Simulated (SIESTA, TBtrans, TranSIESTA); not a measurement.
# Ag(111) with the stacking steps -: electron transport, part 2 of 3

Which level of theory is enough for the transmission of Ag(111) with the stacking steps -? The current runs along the third cell vector; the first and last atoms are layers of the leads.

SIESTA 5.4.2, TranSIESTA 5.4.2 and TBtrans 5.4.2; PBE, numerical atomic orbitals (DZP), PseudoDojo norm-conserving files converted to PSML; other levels are named step by step (the session's first sound run).

So far. Step 2 (Bulk run of the lead): SIESTA lists orbital radii in bohr. The longest on the lead's atoms, 6.90 bohr, is 3.65 Å, so two such orbitals overlap up to 7.30 Å; the nearest atoms of layers two apart are 9.73 Å apart. The projectors of the pseudopotentials let the Hamiltonian reach a little farther than the overlap. Step 3 (The junction at zero bias, case PBE, DZP): The open region is not held to a fixed charge; it ends 2.7e-4 electron under neutrality, which is small.

### Step 4. Transmission at zero bias, case PBE, DZP

This step: PBE, numerical atomic orbitals (DZP), PseudoDojo norm-conserving files converted to PSML; open system by non-equilibrium Green functions (TBtrans 5.4.2).

With the Hamiltonian fixed, the transmission follows on an energy grid along the real axis; no further self-consistency is needed.

The input, TBT.fdf:

```
TS.Voltage 0 eV
%block TBT.k
  18 0 0 0.0
  0 18 0 0.0
  0 0 1 0.0
%endblock TBT.k
%block TBT.Contour.line
  from -1.02 eV to 1.02 eV
  delta 0.04 eV
  method mid-rule
%endblock TBT.Contour.line
TBT.T.Bulk true
TBT.DOS.Gf true
TBT.T.Eig 0
TBT.Elecs.Eta 0.0001 eV
%include DEV.fdf
```

Run with:

```console
$ OMP_NUM_THREADS=1 mpirun -n 4 tbtrans TBT.fdf > dzp.tbt0.out
```

Log:

```text
[set-up: chosen lines alone; mixer, timer, moment and ruler lines and repeats of a warning are left out throughout]
                           *  WELCOME TO TBtrans  *
reinit: Reading from file TBT.fdf
reinit: System Label: DEV
tbt: Number of transport k-points = 164
tbt: Electronic temperature (reference)             =  300.0000 K
tbt: No applied bias
tbt:           >> Electrodes <<
tbt: >> Left
tbt:   Chemical shift                               =    0.000000 eV
tbt:   Electronic temperature                       =  300.000000 K
tbt:   Electrode self-energy imaginary Eta          =  0.1000E-03 eV
tbt: >> Right
tbt:   Chemical shift                               =    0.000000 eV
tbt:   Electronic temperature                       =  300.000000 K
tbt:   Electrode self-energy imaginary Eta          =  0.1000E-03 eV
ts:              >> TBtrans contour <<
 Left principal cell is perfect!
 Right principal cell is perfect!
Region (8): [A]-device
  [ 4 -- 11 ]
  [ 1 -- 3 ]
  [ 4 -- 6 ]
  [ 12 -- 14 ]
  [ 9 -- 11 ]
Region (5): [TRI] device region
tbt: [memory] sum of electrode and sparse: 4.683 MB
tbt: Estimated file size of DEV.TBT.nc: 8.592 MB
[...]
Currents (ensure entire Fermi function window):
Left -> Right, V [V] / I [A]:  0.00000     V /  0.00000     A
Left -> Right, V [V] / P [W]:  0.00000     V /  0.00000     W
```

Wall time 43 s (4 MPI ranks of Arm Neoverse V2, shared host); peak memory 0.24 GiB.

Numbers from this step:

| Property | Result |
| --- | --- |
| transmission at the Fermi level | 0.7874 |
| open channels of the lead | 0.8053 |
| conductance | 0.7929 G₀ |
| conductance per area | 8.24e14 S/m² |

One spin. Table of transmission by energy, zero at the Fermi level:

```
energy (eV)  transmission
     -1.000         0.650
     -0.920         0.654
     -0.800         0.660
     -0.720         0.664
     -0.600         0.667
     -0.520         0.703
     -0.440         0.742
     -0.320         0.775
     -0.240         0.781
     -0.160         0.791
     -0.040         0.802
      0.000         0.787
      0.040         0.790
      0.160         0.796
      0.240         0.799
      0.320         0.801
      0.440         0.787
      0.520         0.795
      0.600         0.797
      0.720         0.875
      0.800         0.878
      0.920         0.879
      1.000         0.879
```

At the mean Fermi level; k in fractions of b1, b2. Transmission by k, the first 40 of 164 rows:

```csv
k1,k2,weight,t
-0.4444,2.16e-17,0.006173,0.9994
-0.3889,2.33e-17,0.006173,0.9999
-0.3333,1.79e-17,0.006173,0.9999
-0.2778,2.32e-17,0.006173,0.9999
-0.2222,1.08e-17,0.006173,0.9999
-0.1667,8.97e-18,0.006173,0.9999
-0.1111,5.39e-18,0.006173,0.9998
-0.05556,2.70e-18,0.006173,2.58e-6
0,0,0.003086,1.88e-9
0.5,-1.28e-17,0.003086,0.214
-0.4444,0.05556,0.006173,0.7139
-0.3889,0.05556,0.006173,0.9999
-0.3333,0.05556,0.006173,0.9999
-0.2778,0.05556,0.006173,0.9999
-0.2222,0.05556,0.006173,0.9998
-0.1667,0.05556,0.006173,0.9999
-0.1111,0.05556,0.006173,0.9999
-0.05556,0.05556,0.006173,0.9995
0,0.05556,0.006173,2.58e-6
0.05556,0.05556,0.006173,2.58e-6
0.1111,0.05556,0.006173,0.9995
0.1667,0.05556,0.006173,0.9999
0.2222,0.05556,0.006173,0.9999
0.2778,0.05556,0.006173,0.9998
0.3333,0.05556,0.006173,0.9999
0.3889,0.05556,0.006173,0.9999
0.4444,0.05556,0.006173,0.9999
0.5,0.05556,0.006173,0.7136
-0.4444,0.1111,0.006173,4.03e-14
-0.3889,0.1111,0.006173,0.9963
-0.3333,0.1111,0.006173,0.9999
-0.2778,0.1111,0.006173,0.9999
-0.2222,0.1111,0.006173,0.9998
-0.1667,0.1111,0.006173,0.9998
-0.1111,0.1111,0.006173,0.9999
-0.05556,0.1111,0.006173,0.9999
0,0.1111,0.006173,0.9998
0.05556,0.1111,0.006173,0.9995
0.1111,0.1111,0.006173,0.9998
0.1667,0.1111,0.006173,0.9999
```

Mulliken DOS an atom, one spin over height of the atomic layer and energy from the Fermi level.

Values in states/eV, 22 rows by 8 columns, each cell a mean:
```
0.128 0.134 0.131 0.130 0.132 0.134 0.135 0.127
0.133 0.140 0.139 0.139 0.139 0.140 0.142 0.134
0.143 0.153 0.155 0.157 0.156 0.154 0.153 0.144
0.179 0.191 0.195 0.195 0.192 0.193 0.193 0.180
0.138 0.145 0.145 0.145 0.144 0.145 0.144 0.133
0.112 0.115 0.113 0.113 0.114 0.117 0.120 0.113
0.110 0.114 0.113 0.113 0.112 0.114 0.119 0.114
0.104 0.110 0.111 0.111 0.109 0.107 0.110 0.106
0.105 0.113 0.114 0.114 0.112 0.108 0.110 0.107
0.108 0.118 0.120 0.120 0.117 0.112 0.111 0.108
0.113 0.124 0.127 0.127 0.124 0.119 0.115 0.109
0.126 0.138 0.141 0.141 0.138 0.136 0.130 0.117
0.136 0.145 0.146 0.146 0.145 0.148 0.145 0.129
0.146 0.151 0.151 0.151 0.151 0.159 0.162 0.148
0.148 0.155 0.157 0.158 0.156 0.162 0.165 0.150
0.147 0.155 0.159 0.161 0.158 0.161 0.164 0.153
0.140 0.150 0.153 0.153 0.150 0.151 0.150 0.140
0.083 0.089 0.088 0.088 0.088 0.087 0.086 0.082
0.087 0.093 0.093 0.093 0.092 0.091 0.089 0.084
0.092 0.097 0.098 0.098 0.098 0.098 0.097 0.089
0.098 0.102 0.101 0.101 0.101 0.104 0.106 0.099
0.100 0.104 0.103 0.102 0.103 0.105 0.109 0.105
```
Columns: height of the atomic layer (Å) from 8.39 to 25.2; rows upwards: energy from the Fermi level (eV) from -1 to 1.

One spin. Table of open channels of the lead by energy, zero at the Fermi level:

energy (eV), open channels of the lead and a bar from the least value:
```
   -1.000      0.670 
   -0.920      0.670 
   -0.800      0.670 
   -0.720      0.670 
   -0.600      0.670 
   -0.520      0.707 #####
   -0.440      0.744 ###########
   -0.320      0.818 #####################
   -0.240      0.824 ######################
   -0.160      0.824 ######################
   -0.040      0.824 ######################
    0.000      0.805 ###################
    0.040      0.805 ###################
    0.160      0.805 ###################
    0.240      0.805 ###################
    0.320      0.805 ###################
    0.440      0.805 ###################
    0.520      0.805 ###################
    0.600      0.805 ###################
    0.720      0.879 ##############################
    0.800      0.879 ##############################
    0.920      0.879 ##############################
    1.000      0.879 ##############################
```

One spin; device region. Density of states, device against energy, zero at the Fermi level; read off at these points:

| energy (eV) | density of states, device (states/eV) |
| --- | --- |
| -1.000 | 0.826 |
| -0.920 | 0.830 |
| -0.880 | 0.814 |
| -0.800 | 0.771 |
| -0.720 | 0.732 |
| -0.640 | 0.701 |
| -0.600 | 0.689 |
| -0.520 | 1.18 |
| -0.480 | 1.42 |
| -0.440 | 1.16 |
| -0.400 | 1.34 |
| -0.360 | 1.27 |
| -0.320 | 1.24 |
| -0.240 | 1.22 |
| -0.160 | 1.16 |
| -0.120 | 1.12 |
| -0.040 | 1.08 |
| 0.000 | 0.987 |
| 0.040 | 0.961 |
| 0.120 | 0.921 |
| 0.160 | 0.905 |
| 0.240 | 0.880 |
| 0.320 | 0.865 |
| 0.360 | 0.865 |
| 0.440 | 0.905 |
| 0.520 | 0.918 |
| 0.600 | 1.09 |
| 0.640 | 1.40 |
| 0.680 | 1.65 |
| 0.720 | 1.43 |
| 0.800 | 1.19 |
| 0.880 | 1.10 |
| 0.920 | 1.08 |
| 1.000 | 1.04 |

The conductance is 0.793 G0. By hand: With G0 = 2e²/h = 77.48 µS, G = 0.793 × 77.48 µS = 61.4 µS, a resistance of 16.3 kΩ a cell. Per area that is a resistance of 0.00121 Ω µm².

### Step 5. The junction at zero bias, case periodic cell

This step: PBE, numerical atomic orbitals (DZP), PseudoDojo norm-conserving files converted to PSML; periodic run of the junction (SIESTA 5.4.2).

Changed here: periodic cell. A periodic run needs no contour and no self-energies in its cycle; at zero bias it agrees with the open one where the leads screen well.

The input, DEV.fdf:

```
SystemLabel DEV
NumberOfAtoms 14
NumberOfSpecies 1
%block ChemicalSpeciesLabel
  1 47 Ag
%endblock ChemicalSpeciesLabel
LatticeConstant 1.0 Ang
%block LatticeVectors
  2.934493 0.000000 0.000000
  1.467247 2.541346 0.000000
  0.000000 0.000000 33.544051
%endblock LatticeVectors
AtomicCoordinatesFormat Ang
%block AtomicCoordinatesAndAtomicSpecies
  0.000000 0.000000 1.198002 1
  1.467247 0.847115 3.594005 1
  2.934493 1.694230 5.990009 1
  0.000000 0.000000 8.386013 1
  1.467247 0.847115 10.782016 1
  2.934493 1.694230 13.178020 1
  1.467247 0.847115 15.574024 1
  2.934493 1.694230 17.970027 1
  0.000000 0.000000 20.366031 1
  1.467247 0.847115 22.762034 1
  2.934493 1.694230 25.158038 1
  0.000000 0.000000 27.554042 1
  1.467247 0.847115 29.950045 1
  2.934493 1.694230 32.346049 1
%endblock AtomicCoordinatesAndAtomicSpecies
XC.Functional GGA
XC.Authors PBE
PAO.BasisSize DZP
PAO.EnergyShift 0.01 Ry
PAO.SplitNorm 0.15
Mesh.Cutoff 300 Ry
ElectronicTemperature 300 K
Spin non-polarized
MaxSCFIterations 200
SCF.MustConverge true
SCF.DM.Tolerance 0.0001
SCF.H.Tolerance 0.001 eV
SCF.Mixer.Method Pulay
SCF.Mixer.Weight 0.05
SCF.Mixer.History 10
WriteMullikenPop 1
%block kgrid.MonkhorstPack
  10 0 0 0.0
  0 10 0 0.0
  0 0 2 0.0
%endblock kgrid.MonkhorstPack
%block TS.Elecs
  Left
  Right
%endblock TS.Elecs
%block TS.Elec.Left
  HS ELEC.TSHS
  DM-init bulk
  chemical-potential Left
  semi-inf-direction -A3
  electrode-position 1
  bulk true
  Eta 0.0001 eV
  Out-of-core true
  tbt.Out-of-core false
%endblock TS.Elec.Left
%block TS.Elec.Right
  HS ELEC.TSHS
  DM-init bulk
  chemical-potential Right
  semi-inf-direction +A3
  electrode-position end -1
  bulk true
  Eta 0.0001 eV
  Out-of-core true
  tbt.Out-of-core false
%endblock TS.Elec.Right
%block TS.ChemPots
  Left
  Right
%endblock TS.ChemPots
%block TS.ChemPot.Left
  mu V/2
  contour.eq
    begin
      C-Left
      T-Left
    end
%endblock TS.ChemPot.Left
%block TS.Contour.C-Left
  part circle
  from -110.0 eV + V/2 to -10 kT + V/2
  points 40
  method g-legendre
%endblock TS.Contour.C-Left
%block TS.Contour.T-Left
  part tail
  from prev to inf
  points 10
  method g-fermi
%endblock TS.Contour.T-Left
%block TS.ChemPot.Right
  mu -V/2
  contour.eq
    begin
      C-Right
      T-Right
    end
%endblock TS.ChemPot.Right
%block TS.Contour.C-Right
  part circle
  from -110.0 eV - V/2 to -10 kT - V/2
  points 40
  method g-legendre
%endblock TS.Contour.C-Right
%block TS.Contour.T-Right
  part tail
  from prev to inf
  points 10
  method g-fermi
%endblock TS.Contour.T-Right
TS.Elecs.Neglect.Principal true
TS.Contours.Eq.Pole 2.5 eV
%block TS.Contours.nEq
  neq
%endblock TS.Contours.nEq
%block TS.Contour.nEq.neq
  part line
  from -|V|/2 - 5 kT to |V|/2 + 5 kT
  delta 0.02 eV
  method mid-rule
%endblock TS.Contour.nEq.neq
Diag.ParallelOverK true
SaveElectrostaticPotential true
DM.UseSaveDM true
SolutionMethod diagon
TS.HS.Save true
```

Run with:

```console
$ OMP_NUM_THREADS=1 mpirun -n 4 siesta DEV.fdf > periodic.scf0.out
```

Log:

```text
[...]
initatomlists: Number of atoms, orbitals, and projectors:     14   266   252
siesta: k-grid: Number of k-points = 116
Attempting to read DM from file... Failed...
InitMesh: MESH = 30 x 30 x 360 = 324000
[...]
iscf     Eharris(eV)        E_KS(eV)     FreeEng(eV)     dDmax    Ef(eV) dHmax(eV)
[...]
scf:   14   -59039.817004   -59039.816863   -59039.825521  0.000579 -2.138295  0.151861
   scf:   15   -59039.817397   -59039.817332   -59039.826009  0.001437 -2.137605  0.031067
   scf:   16   -59039.817347   -59039.817345   -59039.826022  0.000185 -2.137648  0.000842
   scf:   17   -59039.817345   -59039.817345   -59039.826022  0.000012 -2.137645  0.000942
[...]
SCF Convergence by DM+H criterion
max |DM_out - DM_in|         :     0.0000122168
max |H_out - H_in|      (eV) :     0.0009420131
SCF cycle converged after 17 iterations
siesta:         Total =  -59039.817345
siesta:         Fermi =      -2.137645
Job completed
```

Elapsed: 42 s, on 4 MPI ranks; peak memory 0.93 GiB.

Counted from each run's Fermi level, the end layer's on-site energies lie 0.010 eV from those of the bulk electrode, a small step on average.

### Step 6. Transmission at zero bias, case periodic cell

This step: PBE, numerical atomic orbitals (DZP), PseudoDojo norm-conserving files converted to PSML; Hamiltonian of the periodic cell between leads' self-energies (TBtrans 5.4.2).

TBT.fdf: that of step 4 with these lines changed.

```diff
@@ -1,2 +1,3 @@
 TS.Voltage 0 eV
+TBT.HS DEV.TSHS
 %block TBT.k
```

Run with:

```console
$ OMP_NUM_THREADS=1 mpirun -n 4 tbtrans TBT.fdf > periodic.tbt0.out
```

Log:

```text
[set-up: chosen lines alone; mixer, timer, moment and ruler lines and repeats of a warning are left out throughout]
                           *  WELCOME TO TBtrans  *
reinit: Reading from file TBT.fdf
reinit: System Label: DEV
tbt: Number of transport k-points = 164
tbt: Electronic temperature (reference)             =  300.0000 K
tbt: No applied bias
tbt:           >> Electrodes <<
tbt: >> Left
tbt:   Chemical shift                               =    0.000000 eV
tbt:   Electronic temperature                       =  300.000000 K
[...]
tbt:   Chemical shift                               =    0.000000 eV
tbt:   Electronic temperature                       =  300.000000 K
tbt:   Electrode self-energy imaginary Eta          =  0.1000E-03 eV
ts:              >> TBtrans contour <<
 Left principal cell is perfect!
 Right principal cell is perfect!
Region (8): [A]-device
  [ 4 -- 11 ]
  [ 1 -- 3 ]
  [ 4 -- 6 ]
  [ 12 -- 14 ]
  [ 9 -- 11 ]
Region (5): [TRI] device region
tbt: [memory] sum of electrode and sparse: 4.683 MB
tbt: Estimated file size of DEV.TBT.nc: 8.592 MB
[...]
Currents (ensure entire Fermi function window):
Left -> Right, V [V] / I [A]:  0.00000     V /  0.00000     A
Left -> Right, V [V] / P [W]:  0.00000     V /  0.00000     W
```

It took 43 s on 4 MPI ranks; peak memory 0.24 GiB.

One spin. The transmission by energy, zero at the Fermi level:

energy (eV), transmission and a bar from the least value:
```
   -1.000      0.650 
   -0.960      0.652 
   -0.880      0.657 #
   -0.840      0.659 #
   -0.800      0.661 #
   -0.720      0.664 ##
   -0.680      0.665 ##
   -0.640      0.666 ##
   -0.560      0.668 ##
   -0.520      0.705 #######
   -0.440      0.742 ############
   -0.400      0.760 ##############
   -0.360      0.771 ################
   -0.280      0.781 #################
   -0.240      0.783 #################
   -0.200      0.788 ##################
   -0.120      0.797 ###################
   -0.080      0.800 ####################
   -0.040      0.804 ####################
    0.000      0.788 ##################
    0.040      0.791 ##################
    0.080      0.793 ###################
    0.120      0.795 ###################
    0.200      0.798 ###################
    0.240      0.800 ####################
    0.280      0.801 ####################
    0.360      0.802 ####################
    0.400      0.802 ####################
    0.440      0.788 ##################
    0.520      0.796 ###################
    0.560      0.799 ###################
    0.640      0.839 #########################
    0.680      0.868 #############################
    0.720      0.877 ##############################
    0.800      0.878 ##############################
    0.840      0.879 ##############################
    0.880      0.879 ##############################
    0.960      0.879 ##############################
    1.000      0.879 ##############################
```

The conductance is 0.794 G0, within 0.5 % of that of the case PBE, DZP. Per area that is a resistance of 0.00121 Ω µm².

### Step 7. Self-consistent junction, 0 V, case basis DZ

This step: PBE, numerical atomic orbitals (DZ), PseudoDojo norm-conserving files converted to PSML; open system by non-equilibrium Green functions (TranSIESTA 5.4.2).

Changed here: basis DZ. A smaller basis is cheaper as a rule and a larger one more complete; the conductance shows what that is worth. The electrode was run again at this level first.

DEV.fdf: that of step 5 with these lines changed.

```diff
@@ -31,3 +31,3 @@
 XC.Authors PBE
-PAO.BasisSize DZP
+PAO.BasisSize DZ
 PAO.EnergyShift 0.01 Ry
@@ -39,4 +39,6 @@
 SCF.MustConverge true
-SCF.DM.Tolerance 0.0001
-SCF.H.Tolerance 0.001 eV
+SCF.DM.Tolerance 0.002
+SCF.H.Tolerance 0.03 eV
+TS.SCF.DM.Tolerance 0.0001
+TS.SCF.H.Tolerance 2.205e-04 Ry
 SCF.Mixer.Method Pulay
@@ -134,3 +136,5 @@
 DM.UseSaveDM true
-SolutionMethod diagon
-TS.HS.Save true
+SolutionMethod transiesta
+TS.Voltage 0 eV
+TS.SCF.dQ.Converge false
+TS.Contours.nEq.Eta 0.005 eV
```

Run with:

```console
$ OMP_NUM_THREADS=1 mpirun -n 4 siesta DEV.fdf > dz.scf0.out
```

Log:

```text
[...]
initatomlists: Number of atoms, orbitals, and projectors:     14   224   252
siesta: k-grid: Number of k-points = 116
ts: Voltage                                         =    0.0000 Volts
Attempting to read DM, EDM from TSDE file... Failed...
Attempting to read DM from file... Failed...
InitMesh: MESH = 30 x 30 x 360 = 324000
[...]
iscf     Eharris(eV)        E_KS(eV)     FreeEng(eV)     dDmax    Ef(eV) dHmax(eV)
[...]
ts-scf:   11   -67420.110902   -67420.114935   -67420.114935  0.001764 -1.998372  0.009513
[...]
ts-scf:   13   -67420.115858   -67420.114965   -67420.114965  0.000449 -1.998372  0.003303
ts-q:   152.208    57.204    -0.205    57.204    -0.206  0.480E-03
ts-scf:   14   -67420.114806   -67420.114906   -67420.114906  0.000072 -1.998372  0.000103
[...]
SCF Convergence by DM+H criterion
max |DM_out - DM_in|         :     0.0000720748
max |H_out - H_in|      (eV) :     0.0001030493
     Q(TS) - Q(dev)          :     0.0004803831
SCF cycle converged after 14 iterations
Total charge                  [Q]  :    266.00048
Excess charge                [dQ]  :  4.80383E-04
siesta:         Total =  -59020.353206
siesta:         Fermi =      -1.998372
Job completed
```

Wall time 53 s (4 MPI ranks); peak memory 0.82 GiB.

The open region is not held to a fixed charge; it ends 4.8e-4 electron over neutrality, which is small.

### Step 8. T(E) at 0 V, case basis DZ

This step: PBE, numerical atomic orbitals (DZ), PseudoDojo norm-conserving files converted to PSML; open system by non-equilibrium Green functions (TBtrans 5.4.2).

TBT.fdf: that of step 6 with these lines changed.

```diff
@@ -1,3 +1,2 @@
 TS.Voltage 0 eV
-TBT.HS DEV.TSHS
 %block TBT.k
```

Run with:

```console
$ OMP_NUM_THREADS=1 mpirun -n 4 tbtrans TBT.fdf > dz.tbt0.out
```

Log:

```text
[set-up: chosen lines alone; mixer, timer, moment and ruler lines and repeats of a warning are left out throughout]
                           *  WELCOME TO TBtrans  *
reinit: Reading from file TBT.fdf
reinit: System Label: DEV
tbt: Number of transport k-points = 164
tbt: Electronic temperature (reference)             =  300.0000 K
tbt: No applied bias
tbt:           >> Electrodes <<
tbt: >> Left
tbt:   Chemical shift                               =    0.000000 eV
tbt:   Electronic temperature                       =  300.000000 K
[...]
tbt:   Chemical shift                               =    0.000000 eV
tbt:   Electronic temperature                       =  300.000000 K
tbt:   Electrode self-energy imaginary Eta          =  0.1000E-03 eV
ts:              >> TBtrans contour <<
 Left principal cell is perfect!
 Right principal cell is perfect!
Region (8): [A]-device
  [ 4 -- 11 ]
  [ 1 -- 3 ]
  [ 4 -- 6 ]
  [ 12 -- 14 ]
  [ 9 -- 11 ]
Region (5): [TRI] device region
tbt: [memory] sum of electrode and sparse: 2.367 MB
tbt: Estimated file size of DEV.TBT.nc: 7.252 MB
[...]
Currents (ensure entire Fermi function window):
Left -> Right, V [V] / I [A]:  0.00000     V /  0.00000     A
Left -> Right, V [V] / P [W]:  0.00000     V /  0.00000     W
```

Run time: 27 s. Hardware: 4 MPI ranks; peak memory 0.23 GiB.

One spin. Transmission against energy, zero at the Fermi level:

energy (eV), transmission and a bar from the least value:
```
   -1.000      0.667 
   -0.920      0.682 ##
   -0.800      0.734 ########
   -0.720      0.738 #########
   -0.600      0.741 #########
   -0.520      0.776 ##############
   -0.440      0.779 ##############
   -0.320      0.780 ##############
   -0.240      0.780 ##############
   -0.160      0.780 ##############
   -0.040      0.780 ##############
    0.000      0.781 ##############
    0.040      0.781 ##############
    0.160      0.822 ###################
    0.240      0.840 ######################
    0.320      0.852 #######################
    0.440      0.861 ########################
    0.520      0.865 #########################
    0.600      0.899 #############################
    0.720      0.905 ##############################
    0.800      0.906 ##############################
    0.920      0.908 ##############################
    1.000      0.908 ##############################
```

The conductance is 0.783 G0, 1.2 % under that of the case PBE, DZP. Per area that is a resistance of 0.00123 Ω µm².

(Part 2 of 3 ends here.)

[Logs are printed without paths, hosts, clocks, repeated set-up lines and the standing remarks that a program may print on its own settings, such as how far it seeks lower states.]

[Hosts, paths, dates, database ids (printed as entryN), source tags and the programs' standing remarks are cut or masked in the printed files.]

[The hand estimate by Mott's formula is printed only where it lies within 25 % of the full integral.]
